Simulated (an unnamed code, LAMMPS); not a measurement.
# A ladder of settings on aqueous Zn2+ and I-, 1.6 mol of salt per kg of water at 300 K (213 atoms), part 2 of 3

One fixed geometry of aqueous Zn2+ and I-, 1.6 mol of salt per kg of water at 300 K (213 atoms) is solved on a ladder of settings. A setting counts as converged where the r.m.s. difference of forces stays under 1 % of the r.m.s. force.

unnamed code; Kohn-Sham DFT, PBE+D4, PAW (set soft_2, large core), plane waves.

The cell: 69 O, 138 H, 2 Zn and 4 I. The network of contacts between molecules at the start is that of the classical potential that made the cell. The density was typed from a rule of thumb and may lie off the real one at this temperature. Only the Γ point is sampled, in a cell whose shortest periodic width is 13 Å. No spin–orbit coupling is included.

So far. Step 4 (Functional r2SCAN+D4 (small core, 500 eV)): Forces differ from the reference by 255 meV/Å r.m.s., 42 % of their size; the pressure by -1.9 GPa and the gap by +0.51 eV. It took 20 s and 10 cycles; the reference's time can't be set against it, since the two runs asked for unlike analyses.

## 5. Support functions medium

With localised support functions most steps grow linearly with size, though the diagonalisation grows faster unless the density matrix is cut; this run measures error and cost at this size. Besides, the program derives a nominal cutoff of 464 eV for this run, against the reference's 420.

This step: Kohn-Sham DFT, PBE+D4, PAW (set soft_2, large core), localised support functions (medium) (unnamed code).

File input.yaml:

```yaml
crystal:
  lattice:
    - [13.0959, 0.0, 0.0]
    - [0.0, 13.0959, 0.0]
    - [0.0, 0.0, 13.0959]
  atoms:
    [... the 213 atom lines of step 3 ...]
kpoints:
  mp_grid: { grid: [1, 1, 1] }
hamiltonian:
  xc: pbe
  dispersion: d4
  pseudopotentials: { kind: paw, core: large }
scf:
  occupations: { method: fermi_dirac, width: 0.05 }
  eigensolver: { kind: { support_functions: { accuracy: medium } } }
  max_iter: 150
output:
  forces: true
  stress: true
  populations: true
  dos:
    method: { smearing: { sigma: 0.1 } }
    de: 0.1
    projected: { site_lists: { H: [H], I: [I], O: [O], Zn: [Zn] } }
  eigenvalues: true
```

On the command line:

```bash
$ dft run input.yaml --threads 8 --pin off --max-ram 15872MiB --backend cpu --events-out ev --progress --plain --runs-dir out
```

Numbers of over 12 decimals in the logs are rounded to 6 here.

Log:

```text
Warning: scf.eigensolver.kind.support_functions: disabling space-group detection — the functions' gradient is summed over unrotated k-points, so no spatial operation reduces the k-mesh or symmetrises the density; time reversal is kept, so that k and −k are solved as one point where they differ and the mesh holds both, and exact exchange and, on two spinor components, a DFT+U term hold to it where the run has them: [...]
Warning: basis.ecutwfc = 464 eV, auto-derived: no grid that the accuracy of the support functions lays serves the files at the lower one that their records recommend; a deck with other species or settings can derive another value
settings of this run that can trade accuracy for cost: scf.eigensolver.kind.support_functions [...]
[...]
Crystal: 213 atoms, lattice volume = 2245.981 Å³
Basis set: ecut = 464 eV, 50883 PW (Γ), exchange–correlation on 192×192×192 points (8 copies of the dense FFT grid, shifted against one another)
Bands: 363, of which v1, the nominal top of the filled ones, is band 302 counted from 1 (301 counted from 0)
Symmetry: 1 space group operations
k-points: 1
[...]
SCF iter   1: F=—  HF=-68680.446306 eV  |F-HF|=—  |Δ(HF+E_count)|=         —  Δρ=9.50e-2  dr2=1.62e2  ethr=1.00e-1
[...]
SCF iter  17: F=—  HF=-68689.962057 eV  |F-HF|=—  |Δ(HF+E_count)|=   1.52e-3  Δρ=3.25e-5  dr2=1.70e-5  ethr=1.33e-8  κ⁻¹=2.2e-5(r=7)
SCF iter  18: F=-68689.963380 eV  HF=-68689.963382 eV  |F-HF|=1.95e-6  |Δ(HF+E_count)|=   1.33e-3  Δρ=1.36e-5  dr2=2.96e-6  ethr=2.81e-9
SCF 1 converged in 18 iterations: F = -68689.988721 eV  dr2 = 2.96e-6
[...]
output.dos: on the support functions the solved levels are converged up to 5.182 eV from the Fermi level, so that the curves end at 4.594 eV, below the run's highest bands: a larger scf.n_extra_bands or scf.max_iter (beside forces or a stress its default or more) can extend them
SCF converged after 18 iterations
Stability not checked: this state was not tested for a lower state beside it, because the mixer in use, unlike msr1, does not test its closes by its own steps (another_mixer; see scf.mixing.algorithm and scf.lower_state_search)
Free energy (F): -68689.988721 eV
[...]
Internal energy: -68689.988721 eV  (E = F + TS)
E sigma→0 (E₀):  -68689.988721 eV
Fermi energy:    0.710093 eV
[...]
Σ components = -68689.988721   (vs F -68689.988721, Δ=0.00e0)
--- Forces (eV/Å), atoms counted from 1 ---
  atom   1  O     -0.42521936     0.38928131     0.10926999
  atom   2  H      0.25450855     0.10906570     0.99168504
  atom   3  H     -0.31473333    -0.13789616    -0.52373541
  atom   4  O      0.46763110    -0.80147981     0.64255267
[...]
atom 213  I     -0.12535867    -0.25161917    -0.41161226
  max |Σ_I F_I| component: 6.40e-3 eV/Å
--- Stress (GPa, compression-positive) ---
       -1.161083       0.379592      -0.042993
        0.379593      -1.357452       0.104724
       -0.042992       0.104721      -0.932009
  P = ⅓ Tr σ = -1.1502 GPa (-11.502 kbar)
--- Band table (eV) ---
[...]
--- Löwdin populations: 213 sites ---
  site symbol       q [e]
     0      O      6.6677
     1      H      0.6135
     2      H      0.6151
[...]
212      I      7.5384
  spilling = 0.010336 (of n_electrons = 604.000000)
[...]
```

The job ended after 51 s (8 threads of AMD EPYC 9R45, shared host; peak memory 4.1 GiB).

The program notes that the band table was not solved further than the SCF left it and it switched symmetry off.

Keys that differ from the reference: support_functions.accuracy = "medium" and scf.max_iter = 150.

Forces differ from the reference by 12 meV/Å r.m.s., 2.0 % of their size, over a tolerance of 1 %; the energy by -5.8 meV/atom and the pressure by -0.073 GPa. It took 51 s and 18 cycles; the reference's time can't be set against it, since the two runs asked for unlike analyses.

## 6. Functional PBEsol+D4

PBEsol restores the gradient expansion of exchange for slowly varying densities and usually gives shorter bonds in solids than PBE. Besides, the parameters of the dispersion term change with the functional.

This step: Kohn-Sham DFT, PBEsol+D4, PAW (set soft_2, large core), plane waves (unnamed code).

input.yaml, the sections that differ from step 5:

```yaml
hamiltonian:
  xc: pbesol
  dispersion: d4
  pseudopotentials: { kind: paw, core: large }
scf:
  occupations: { method: fermi_dirac, width: 0.05 }
output:
  forces: true
  stress: true
  populations: true
  dos:
    method: { smearing: { sigma: 0.08 } }
    de: 0.1
    projected: { site_lists: { H: [H], I: [I], O: [O], Zn: [Zn] } }
  eigenvalues: true
# crystal, kpoints: as in step 5
```

Log:

```text
[...]
Crystal: 213 atoms, lattice volume = 2245.981 Å³
Basis set: ecut = 420 eV, 43819 PW (Γ), exchange–correlation on 180×180×180 points (8 copies of the dense FFT grid, shifted against one another)
Bands: 515, of which v1, the nominal top of the filled ones, is band 302 counted from 1 (301 counted from 0)
Symmetry: 1 space group operations
[...]
k-points: 1
[...]
SCF iter   1: F=—  HF=-67867.874829 eV  |F-HF|=—  |Δ(HF+E_count)|=         —  Δρ=1.03e-1  dr2=2.07e2  ethr=3.10e-3  ⟨swp⟩=6.0  Hψ=2360  notcnv=0  defer=145
[...]
SCF iter  12: F=—  HF=-67805.425797 eV  |F-HF|=—  |Δ(HF+E_count)|=   7.07e-7  Δρ=3.44e-6  dr2=1.97e-7  ethr=1.66e-11  ⟨swp⟩=19.0  Hψ=4618  notcnv=0
SCF iter  13: F=-67805.425797 eV  HF=-67805.425797 eV  |F-HF|=6.20e-9  |Δ(HF+E_count)|=   1.15e-8  Δρ=5.62e-7  dr2=6.19e-9  ethr=1.66e-11  ⟨swp⟩=4.0  Hψ=1979  notcnv=0
SCF 1 converged in 13 iterations: F = -67805.425797 eV  dr2 = 6.19e-9
[...]
SCF converged after 13 iterations
Free energy (F): -67805.425797 eV
[...]
Internal energy: -67805.425797 eV  (E = F + TS)
E sigma→0 (E₀):  -67805.425797 eV
Fermi energy:    0.683668 eV
[...]
Σ components = -67805.425797   (vs F -67805.425797, Δ=0.00e0)
--- Forces (eV/Å), atoms counted from 1 ---
  atom   1  O     -0.27127123     0.52931207     0.10145085
  atom   2  H      0.14914617    -0.01819304     0.86481540
  atom   3  H     -0.36517188    -0.16114731    -0.28896329
  atom   4  O      0.67390026    -0.68328605     0.65225798
[...]
atom 213  I     -0.16298119    -0.27553601    -0.40231794
  max |Σ_I F_I| component: 4.03e-5 eV/Å
--- Stress (GPa, compression-positive) ---
       -1.578979       0.312426      -0.050293
        0.312426      -1.721737       0.102407
       -0.050293       0.102407      -1.366978
  P = ⅓ Tr σ = -1.5559 GPa (-15.559 kbar)
--- Band table (eV) ---
[...]
--- Löwdin populations: 213 sites ---
  site symbol       q [e]
     0      O      6.6687
     1      H      0.6137
     2      H      0.6154
[...]
212      I      7.5351
  spilling = 0.010226 (of n_electrons = 604.000000)
```

Run time: 11 s. Hardware: 8 threads; peak memory 3.4 GiB; 85 s of CPU time.

Forces differ from the reference by 118 meV/Å r.m.s., 19 % of their size; the pressure by -0.48 GPa and the gap by -0.076 eV.

## 7. Dispersion D3(BJ)

One dispersion term is swapped for another; the reference holds D4. Such a term doesn't depend on the density, so the levels stay.

This step: Kohn-Sham DFT, PBE+D3(BJ), PAW (set soft_2, large core), plane waves (unnamed code).

Changes to input.yaml since step 6:

```diff
@@ -10,5 +10,5 @@
 hamiltonian:
-  xc: pbesol
-  dispersion: d4
+  xc: pbe
   pseudopotentials: { kind: paw, core: large }
+  dispersion: d3bj
 scf:
```

Log:

```text
[...]
Crystal: 213 atoms, lattice volume = 2245.981 Å³
Basis set: ecut = 420 eV, 43819 PW (Γ), exchange–correlation on 180×180×180 points (8 copies of the dense FFT grid, shifted against one another)
Bands: 515, of which v1, the nominal top of the filled ones, is band 302 counted from 1 (301 counted from 0)
Symmetry: 1 space group operations
[...]
k-points: 1
[...]
SCF iter   1: F=—  HF=-68756.740587 eV  |F-HF|=—  |Δ(HF+E_count)|=         —  Δρ=1.08e-1  dr2=2.25e2  ethr=3.10e-3  ⟨swp⟩=6.0  Hψ=2360  notcnv=0  defer=143
[...]
SCF iter  12: F=—  HF=-68689.711946 eV  |F-HF|=—  |Δ(HF+E_count)|=   8.15e-8  Δρ=2.47e-6  dr2=1.02e-7  ethr=1.66e-11  ⟨swp⟩=19.0  Hψ=4617  notcnv=0
SCF iter  13: F=-68689.711946 eV  HF=-68689.711946 eV  |F-HF|=9.68e-9  |Δ(HF+E_count)|=   6.17e-8  Δρ=7.08e-7  dr2=8.66e-9  ethr=1.66e-11  ⟨swp⟩=5.0  Hψ=1782  notcnv=0
SCF 1 converged in 13 iterations: F = -68689.711946 eV  dr2 = 8.66e-9
[...]
SCF converged after 13 iterations
Free energy (F): -68689.711946 eV
[...]
Internal energy: -68689.711946 eV  (E = F + TS)
E sigma→0 (E₀):  -68689.711946 eV
Fermi energy:    0.712338 eV
[...]
Σ components = -68689.711946   (vs F -68689.711946, Δ=0.00e0)
--- Forces (eV/Å), atoms counted from 1 ---
  atom   1  O     -0.40601355     0.41432401     0.09739175
  atom   2  H      0.23976791     0.09281216     0.96718555
  atom   3  H     -0.32445950    -0.14489608    -0.49428452
  atom   4  O      0.49281510    -0.78465728     0.64286084
[...]
atom 213  I     -0.12715609    -0.25443022    -0.42147355
  max |Σ_I F_I| component: 2.00e-5 eV/Å
--- Stress (GPa, compression-positive) ---
       -1.114657       0.381109      -0.040782
        0.381109      -1.306304       0.102506
       -0.040782       0.102506      -0.897291
  P = ⅓ Tr σ = -1.1061 GPa (-11.061 kbar)
--- Band table (eV) ---
[...]
--- Löwdin populations: 213 sites ---
  site symbol       q [e]
     0      O      6.6682
     1      H      0.6133
     2      H      0.6149
[...]
212      I      7.5384
  spilling = 0.010316 (of n_electrons = 604.000000)
```

Elapsed: 11 s, on 8 threads; peak memory 3.4 GiB; 77 s of CPU time.

Forces differ from the reference by 5.7 meV/Å r.m.s., 0.93 % of their size; the pressure by -0.029 GPa.

## 8. Other settings

PBEsol restores the gradient expansion of exchange for slowly varying densities and usually gives shorter bonds in solids than PBE. Changed here: hamiltonian.dispersion = "d3bjatm", hamiltonian.xc = "pbesol" and scf.n_extra_bands = 2.

This step: Kohn-Sham DFT, PBEsol+D3(BJ) with three-body term, PAW (set soft_2, large core), plane waves (unnamed code).

input.yaml, the sections that differ from step 7:

```yaml
hamiltonian:
  xc: pbesol
  dispersion: d3bjatm
  pseudopotentials: { kind: paw, core: large }
scf:
  occupations: { method: fermi_dirac, width: 0.05 }
  n_extra_bands: 2
output:
  forces: true
  stress: true
  populations: true
  dos:
    method: { smearing: { sigma: 0.1 } }
    de: 0.1
    projected: { site_lists: { H: [H], I: [I], O: [O], Zn: [Zn] } }
  eigenvalues: true
# crystal, kpoints: as in step 7
```

Log:

```text
[...]
Crystal: 213 atoms, lattice volume = 2245.981 Å³
Basis set: ecut = 420 eV, 43819 PW (Γ), exchange–correlation on 180×180×180 points (8 copies of the dense FFT grid, shifted against one another)
Bands: 304, of which v1, the nominal top of the filled ones, is band 302 counted from 1 (301 counted from 0)
Symmetry: 1 space group operations
[...]
k-points: 1
[...]
SCF iter   1: F=—  HF=-67868.640191 eV  |F-HF|=—  |Δ(HF+E_count)|=         —  Δρ=1.03e-1  dr2=2.07e2  ethr=3.10e-3  ⟨swp⟩=6.0  Hψ=1467  notcnv=0
[...]
SCF iter  14: F=—  HF=-67806.169400 eV  |F-HF|=—  |Δ(HF+E_count)|=   2.68e-7  Δρ=2.23e-6  dr2=1.04e-7  ethr=1.66e-11  ⟨swp⟩=7.0  Hψ=1446  notcnv=0
SCF iter  15: F=-67806.169400 eV  HF=-67806.169400 eV  |F-HF|=3.58e-9  |Δ(HF+E_count)|=   4.23e-8  Δρ=6.76e-7  dr2=1.04e-8  ethr=1.66e-11  ⟨swp⟩=5.0  Hψ=1274  notcnv=0
SCF 1 converged in 15 iterations: F = -67806.169400 eV  dr2 = 1.04e-8
[...]
SCF converged after 15 iterations
Free energy (F): -67806.169400 eV
[...]
Internal energy: -67806.169400 eV  (E = F + TS)
E sigma→0 (E₀):  -67806.169400 eV
Fermi energy:    0.683674 eV
[...]
Σ components = -67806.169400   (vs F -67806.169400, Δ=0.00e0)
--- Forces (eV/Å), atoms counted from 1 ---
  atom   1  O     -0.26621251     0.53534248     0.09716580
  atom   2  H      0.14521284    -0.02218502     0.85960216
  atom   3  H     -0.36717920    -0.16258649    -0.28340565
  atom   4  O      0.67917278    -0.67905825     0.65382080
[...]
atom 213  I     -0.16513817    -0.27687939    -0.40204185
  max |Σ_I F_I| component: 1.87e-5 eV/Å
--- Stress (GPa, compression-positive) ---
       -1.587524       0.312802      -0.050091
        0.312802      -1.729905       0.101501
       -0.050091       0.101501      -1.377502
  P = ⅓ Tr σ = -1.5650 GPa (-15.650 kbar)
--- Band table (eV) ---
[...]
--- Löwdin populations: 213 sites ---
  site symbol       q [e]
     0      O      6.6687
     1      H      0.6137
     2      H      0.6154
[...]
212      I      7.5351
  spilling = 0.010226 (of n_electrons = 604.000000)
```

It took 8.3 s on 8 threads; peak memory 2.7 GiB; 61 s of CPU time.

Forces differ from the reference by 120 meV/Å r.m.s., 20 % of their size; the pressure by -0.49 GPa and the gap by -0.076 eV.

## 9. Cost against change

Each row is set against the plane-wave reference (Kohn-Sham DFT, PBE+D4, PAW (set soft_2, large core), plane waves; r.m.s. force component 0.612 eV/Å). Energies are set beside the reference only for runs with its functional, potentials and electron count. Times are for 8 threads of AMD EPYC 9R45, shared host. The reference's time includes grids, which some other runs skip.

| run | Δ force, r.m.s. (meV/Å) | share of r.m.s. force (%) | Δ energy (meV/atom) | Δ pressure (GPa) | Δ gap (eV) | cycles | time | host memory (GiB) |
| --- | --- | --- | --- | --- | --- | --- | --- | --- |
| reference | - | - | - | - | - | 13 | 12 s | 3.4 |
| functional r2SCAN+D4 (small core, 500 eV) | 255 | 41.6 | - | -1.87 | 0.506 | 10 | 20 s | 6.6 |
| support functions medium | 12.1 | 1.98 | -5.83 | -0.073 | 0.0034 | 18 | 51 s | 4.1 |
| functional PBEsol+D4 | 118 | 19.2 | - | -0.479 | -0.0761 | 13 | 11 s | 3.4 |
| dispersion D3(BJ) | 5.66 | 0.925 | - | -0.0289 | 0 | 13 | 11 s | 3.4 |
| hamiltonian.dispersion = "d3bjatm", hamiltonian.xc = "pbesol" and scf.n_extra_bands = 2 | 120 | 19.7 | - | -0.488 | -0.0761 | 15 | 8.3 s | 2.7 |

## 10. The reference in detail

With the settings judged, the reference run is read for its physics.

Neighbours are counted within 1.21 Å (H-O), 2.48 Å (O-Zn).

Length of the force by element and coordination:

| element | coordination | atoms | mean length of the force (eV/Å) | spread | least | most |
| --- | --- | --- | --- | --- | --- | --- |
| H | all | 138 | 0.941 | 0.293 | 0.344 | 1.59 |
| I | all | 4 | 0.364 | 0.128 | 0.206 | 0.499 |
| O | all | 69 | 0.974 | 0.703 | 0.294 | 3.89 |
| O | 2 | 57 | 0.693 | 0.222 | 0.294 | 1.55 |
| O | 3 | 12 | 2.31 | 0.670 | 1.50 | 3.89 |
| Zn | all | 2 | 1.35 | 0.807 | 0.546 | 2.16 |

Löwdin charges by element and coordination (they lack the spilled electrons, 0.029 e an atom on average):

| element | coordination | atoms | mean charge (e) | spread | least | most |
| --- | --- | --- | --- | --- | --- | --- |
| H | all | 138 | 0.385 | 0.0138 | 0.347 | 0.419 |
| I | all | 4 | -0.502 | 0.0314 | -0.538 | -0.454 |
| O | all | 69 | -0.695 | 0.0344 | -0.778 | -0.632 |
| O | 2 | 57 | -0.683 | 0.0225 | -0.734 | -0.632 |
| O | 3 | 12 | -0.754 | 0.0153 | -0.778 | -0.727 |
| Zn | all | 2 | 1.56 | 0.002 | 1.55 | 1.56 |

States in the cell by windows of 1 eV, zero at the Fermi level; the larger projections on atomic orbitals stand beside the total:

| from (eV) | to (eV) | total | O p | H s | I p |
| --- | --- | --- | --- | --- | --- |
| -14 | -13 | 1.0 | 0.0 | 0.1 | 0.0 |
| -13 | -12 | 7.0 | 0.1 | 0.4 | 0.0 |
| -12 | -11 | 0.0 | 0.0 | 0.0 | 0.0 |
| -11 | -10 | 18.3 | 12.4 | 5.4 | 0.0 |
| -10 | -9 | 83.4 | 57.5 | 24.1 | 0.1 |
| -9 | -8 | 40.1 | 28.1 | 10.6 | 0.1 |
| -8 | -7 | 12.7 | 8.2 | 1.2 | 0.0 |
| -7 | -6 | 48.3 | 37.7 | 4.3 | 0.2 |
| -6 | -5 | 55.5 | 43.6 | 3.0 | 0.3 |
| -5 | -4 | 55.7 | 45.8 | 1.1 | 0.2 |
| -4 | -3 | 83.4 | 78.4 | 0.6 | 2.2 |
| -3 | -2 | 53.1 | 30.9 | 0.7 | 18.2 |
| -2 | -1 | 7.6 | 3.1 | 0.1 | 0.8 |
| -1 | 1 | 0.0 | 0.0 | 0.0 | 0.0 |
| 1 | 2 | 2.0 | 0.1 | 1.3 | 0.0 |
| 2 | 3 | 10.4 | 0.9 | 6.1 | 0.1 |
| 3 | 4 | 20.2 | 1.8 | 10.9 | 0.2 |
| 4 | 5 | 34.6 | 3.1 | 16.4 | 0.2 |

The curve was stored every 0.100 eV, coarse against its broadening of 0.08 eV, so these counts are rough.

Between -23 and -14 eV lie 138 more states.

The levels nearest the highest filled one (over half full), pooled over k-points and spins:

| level less the highest filled one (eV) | occupation |
| --- | --- |
| -0.573 | 2 |
| -0.556 | 2 |
| -0.406 | 2 |
| -0.389 | 2 |
| -0.269 | 2 |
| 0 | 2 |
| 3.00 | 0 |
| 3.96 | 0 |
| 4.20 | 0 |
| 4.24 | 0 |
| 4.35 | 0 |
| 4.41 | 0 |

Electrostatic potential energy in the ab plane at fractional z = 0.270, with atoms of H and O and Zn and I within 0.2 Å of it. With pseudopotentials it is smooth inside the atoms' cores, unlike the true potential.

Values in eV, 13 rows by 16 columns, each cell a mean:
```
  4   5   5   5   6   6   5   5   5   5   5   4   4   5   4   1
  5   5   5   5   6   5   4   4   5   4   0   3   4   4   5   5
  4   2   1   5   5   3   0   1   3  -5 -22  -3  -1   1   3   4
  3  -4 -16   0   2  -4 -30 -29  -1  -5  -1   3 -11 -26 -18   1
  4   4   3   3   3  -3 -26 -25   0   3   3   4   4   1   1   3
  4   3   4   4   4   4   2   2   4   0 -11   2   5   5   5   4
  2   2   4   5   5   5   3  -1   3   2 -28 -13   5   5   5   4
  2   4   5   5   5   5   4  -1   3   3  -9   0   5   4   3   1
  4   5   5   5   3   1   5   5   5   4   4   5   3 -12  -1   1
  4   4   5   1  -3   4   5   5   4   4   5   4   3   0   4   5
  1 -12  -5 -22 -21   2   5   5   5   5   5   5   4   5   5   5
 -8 -32 -20  -4  -5   2   5   5   5   5   5   3   0   3   0  -9
 -6  -2   1   5   5   5   5   5   5   5   5  -2 -11   2  -6 -28
```
Columns run along a (13.1 Å; values clipped at the 3rd and 97th percentile), rows up along b (13.1 Å). Atoms in or near the plane, at fractional coordinates: H at (0.75, 0.05), H at (0.79, 0.74), O at (0.23, 0.17), O at (0.96, 0.05), O at (0.66, 0.49), H at (0.83, 0.31), H at (0.12, 0.74), Zn at (0.09, 0.11), I at (0.42, 0.68).

Valence density in the ab plane at fractional z = 0.270, with atoms of H and O and Zn and I within 0.2 Å of it. It is the smooth field of the valence electrons, not physical close to the nuclei.

Values in e/Å³, 13 rows by 16 columns, each cell a mean:
```
 0  0  0  0  0  0  0  0  0  0  0  0  0  0  0  0
 0  0  0  0  0  0  0  0  0  0  1  0  0  0  0  0
 0  0  0  0  0  0  0  0  0  0  2  1  0  0  0  0
 0  0  1  0  0  0  1  1  0  0  0  0  1  3  2  0
 0  0  0  0  0  0  1  1  0  0  0  0  0  0  0  0
 0  0  0  0  0  0  0  0  0  0  1  0  0  0  0  0
 0  0  0  0  0  0  0  0  0  0  3  2  0  0  0  0
 0  0  0  0  0  0  0  0  0  0  1  0  0  0  0  0
 0  0  0  0  0  1  0  0  0  0  0  0  0  0  1  0
 0  0  0  0  0  0  0  0  0  0  0  0  0  0  0  0
 0  1  1  3  3  0  0  0  0  0  0  0  0  0  0  0
 1 11  3  1  1  0  0  0  0  0  0  0  0  0  0  1
 1  0  0  0  0  0  0  0  0  0  0  0  1  0  1  4
```
Columns run along a (13.1 Å), rows up along b (13.1 Å). Atoms in or near the plane, at fractional coordinates: H at (0.75, 0.05), H at (0.79, 0.74), O at (0.23, 0.17), O at (0.96, 0.05), O at (0.66, 0.49), H at (0.83, 0.31), H at (0.12, 0.74), Zn at (0.09, 0.11), I at (0.42, 0.68).

Mean Löwdin charges: H +0.38, I -0.50, O -0.70, Zn +1.56 e (they miss 1.0 % of the electrons, so they add up to more than the cell's charge).

[end of part 2 of 3]

[Logs are printed without paths, hosts, clocks, repeated set-up lines and the standing remarks that a program may print on its own settings, such as how far it seeks lower states.]

[Hosts, paths, dates, database ids (printed as entryN), source tags and the programs' standing remarks are cut or masked in the printed files.]
